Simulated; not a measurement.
# B on Rh(111): change of the work function, part 4 of 4

How does B on the fcc site change the work function of Rh(111) as the layer fills?

Plane-wave DFT, PBE, built-in PAW.

So far, work function, upper face (eV): step 2 (the clean slab) 5.17; step 3 (37 atoms, coverage 0.111 ML, cell 3x3) 5.29; step 4 (17 atoms, coverage 0.25 ML, cell 2x2) 5.42.

**5. The covered slab, k-mesh 6×6×1, coverage 0.5 ML (continued)**

The density of states has structure finer than the step of the table below, so its rows give means over 0.25 eV, whole bins alone (the curve runs from -8 to 1.98 eV). Peaks (eV: height): -5.020: 41.9, -4.960: 40.4, -4.000: 53.6, -3.280: 38.3, -2.890: 42.4, -2.800: 42.3, -2.470: 37.7.

Table of density of states by energy, zero at the Fermi level; means over each step:

| energy (eV) | density of states (states/eV a cell) |
| --- | --- |
| -7.75 | 2.14 |
| -7.50 | 5.21 |
| -7.25 | 2.15 |
| -7.00 | 1.40 |
| -6.75 | 0.995 |
| -6.50 | 1.13 |
| -6.25 | 1.28 |
| -6.00 | 3.71 |
| -5.75 | 8.12 |
| -5.50 | 20.3 |
| -5.25 | 25.3 |
| -5.00 | 31.7 |
| -4.75 | 26.8 |
| -4.50 | 20.7 |
| -4.25 | 21.5 |
| -4.00 | 21.8 |
| -3.75 | 22.0 |
| -3.50 | 21.3 |
| -3.25 | 29.2 |
| -3.00 | 30.6 |
| -2.75 | 28.3 |
| -2.50 | 33.2 |
| -2.25 | 28.0 |
| -2.00 | 24.4 |
| -1.75 | 22.7 |
| -1.50 | 21.9 |
| -1.25 | 27.1 |
| -1.00 | 27.7 |
| -0.75 | 26.3 |
| -0.50 | 24.6 |
| -0.25 | 19.9 |
| 0.00 | 28.1 |
| 0.25 | 28.0 |
| 0.50 | 26.8 |
| 0.75 | 16.6 |
| 1.00 | 6.11 |
| 1.25 | 5.23 |
| 1.50 | 8.02 |
| 1.75 | 6.36 |

The relaxation took 7 steps and lowered the energy by 2.2 eV; the largest force on the free atoms ends at 0.0023 eV/Å.

The covered face has 5.18 eV, +0.02 eV against the clean one; the bare back face has moved by -0.05 eV, a measure of how thin the slab is.

**6. The covered slab, k-mesh 12×12×1, coverage 1 ML**

System of this step: BRh4 (B/Rh(111)). The cell holds 5 atoms: 4 Rh and 1 B. Its edges and angles: a = 2.687 Å, b = 2.687 Å, c = 26.309 Å, α = 90.0°, β = 90.0°, γ = 60.0°. Vacuum lies along c.

Another coverage, to see how the dipoles act on each other as their distance changes.

Input file input.yaml:

```yaml
crystal:
  lattice:
    - [2.6870057685, 0.0, 0.0]
    - [1.3435028843, 2.3270152556, 0.0]
    - [0.0, 0.0, 26.3093179413]
  atoms:
    - { symbol: Rh, position: [0.0, 0.0, 0.3420841247] }
    - { symbol: Rh, position: [0.3333333333, 0.3333333333, 0.4254740107] }
    - { symbol: Rh, position: [0.6666666667, 0.6666666667, 0.508720449] }
    - { symbol: Rh, position: [0.0, 0.0, 0.5919503694] }
    - { symbol: B, position: [0.3333333333, 0.3333333333, 0.6579158753] }
kpoints:
  mp_grid: { grid: [12, 12, 1] }
hamiltonian:
  xc: pbe
scf:
  occupations: { method: fermi_dirac, width: 0.1 }
  convergence: { dr2_threshold: 1.0e-08 }
efield:
  axis: 3
  dipole_correction: true
  ramp_position: 0.97
  ramp_width: 0.06
relax:
  f_tol: 0.02
  max_steps: 60
  constraints: [{ sites: [0, 1] }]
output:
  write_potential: true
  write_density: true
  volumetric_format: npy
```

On the command line:

```console
$ dft run input.yaml --threads 4 --pin off --max-ram 16384MiB --backend cpu --events-out ev --progress --plain --runs-dir out
```

Numbers of over 12 decimals in the logs are rounded to 6 here.

What it wrote:

```text
[...]
Crystal: 5 atoms, lattice volume = 164.504 Å³
Basis set: ecut = 420 eV, 3261 PW (Γ), exchange–correlation on 36×36×360 points (8 copies of the dense FFT grid, shifted against one another)
Bands: 43, of which v1, the nominal top of the filled ones, is band 36 counted from 1 (35 counted from 0)
Symmetry: 6 space group operations
[...]
--- Relaxed structure (5 steps of the walk, 5 accepted, 0 SCFs on fresh bases) ---
  F+E_penalty+E_count = -25765.03748926 eV   max|allowed force component| = 1.568e-2 eV/Å
  atoms:
[...]
- { symbol: Rh, position: [0.333333, 0.333333, 0.4254740107] }
    - { symbol: Rh, position: [0.666667, 0.666667, 0.508182] }
[...]
- { symbol: B, position: [0.333333, 0.333333, 0.648040] }
[key lines of the parts left out:]
SCF converged after 9 iterations
Free energy (F): -25765.037489 eV
Fermi energy:    5.041232 eV
Dipole field:    D = 0.026730 V/Å  (p = 0.024301 e·Å, saw-weighted, corrected)
Work function:   Φ+ = 4.3864 eV   Φ− = 5.0897 eV
```

It took 51 s on 4 threads of AMD EPYC 7571, shared host; peak memory 0.54 GiB.

Step by step:

| step | energy less that of the first step (eV) | largest force component (eV/Å) |
| --- | --- | --- |
| 1 | 0.0000 | 2.8403 |
| 2 | -0.4632 | 1.5055 |
| 3 | -0.6443 | 0.6325 |
| 4 | -0.6557 | 0.3208 |
| 5 | -0.6622 | 0.0157 |

Forces are held to the 6 operations that the run works with; a distortion that breaks them can't arise in this run.

The atoms that moved most (Å):

| atom | dx | dy | dz | length |
| --- | --- | --- | --- | --- |
| B5 | 0.000 | 0.000 | -0.260 | 0.260 |
| Rh4 | 0.000 | 0.000 | 0.200 | 0.200 |
| Rh3 | 0.000 | 0.000 | -0.014 | 0.014 |

Final coordinates:

```xyz
5
Lattice="2.6870 0.0000 0.0000 1.3435 2.3270 0.0000 0.0000 0.0000 26.3093" Properties=species:S:1:pos:R:3
Rh    0.0000    0.0000    9.0000
Rh    1.3435    0.7757   11.1939
Rh    2.6870    1.5513   13.3699
Rh    0.0000    0.0000   15.7735
B     1.3435    0.7757   17.0495
```

The relaxation took 5 steps and lowered the energy by 0.66 eV; the largest force on the free atoms ends at 0.016 eV/Å.

The covered face has 4.39 eV, -0.78 eV against the clean one; the bare back face has moved by -0.08 eV, a measure of how thin the slab is.

**7. Work function against coverage**

This step: plane-wave DFT, PBE, built-in PAW; work function against coverage.

The runs are now put side by side.

This step gave:

| Quantity | Value |
| --- | --- |
| work function of the clean face | 5.167 eV |
| largest change of the work function | -0.7810 eV |

The work function of the covered face by coverage:

| coverage (adsorbates/nm²) | work function of the covered face (eV) |
| --- | --- |
| 0.00 | 5.17 |
| 1.78 | 5.29 |
| 4.00 | 5.42 |
| 8.00 | 5.18 |
| 15.99 | 4.39 |

The dipole per adsorbate comes from the change of the cell's dipole. Coverage, by row:

| coverage (1/nm²) | coverage (ML) | work function (eV) | change (eV) | dipole per adsorbate, positive end outwards (debye) | mean height of the added atoms over the highest substrate atom (Å) |
| --- | --- | --- | --- | --- | --- |
| 1.777 | 0.1111 | 5.288 | 0.1211 | -0.188 | 1.133 |
| 3.998 | 0.25 | 5.421 | 0.2534 | -0.181 | 1.172 |
| 7.997 | 0.5 | 5.185 | 0.01708 | -0.022 | 1.134 |
| 15.99 | 1 | 4.386 | -0.781 | 0.116 | 1.276 |

**8. Summary of results**

- work function of the clean face: 5.17 eV
- work function at 0.11 ML: 5.29 eV
- work function at 0.25 ML: 5.42 eV
- work function at 0.5 ML: 5.18 eV
- work function at 1 ML: 4.39 eV
- dipole per adsorbate at 0.11 ML, positive end outwards: -0.19 D

What this shows: At the lowest coverage B changes the work function of Rh(111) by under 0.15 eV, within the error of so thin a slab; the largest change, -0.78 eV, comes at higher coverage. The slab has 4 layers, at the tabulated experimental lattice constant, one starting site was run, and quantum-size effects of a slab this thin can reach one or two tenths of an eV.

[Logs are printed without paths, hosts, clocks, repeated set-up lines and the standing remarks that a program may print on its own settings, such as how far it seeks lower states.]

[Hosts, paths, dates, database ids (printed as entryN), source tags and the programs' standing remarks are cut or masked in the printed files.]

[Maps of the electrostatic potential energy from the program leave out the sawtooth potential of an applied field or a dipole correction, so their vacuum need not be flat; planar profiles and work functions include it.]

[The density of states shown here was stored with 400 of the rows of the run's finer table, so its peaks can read low, often by over a quarter, or be missed, and its means over a window can be off by a tenth or more.]
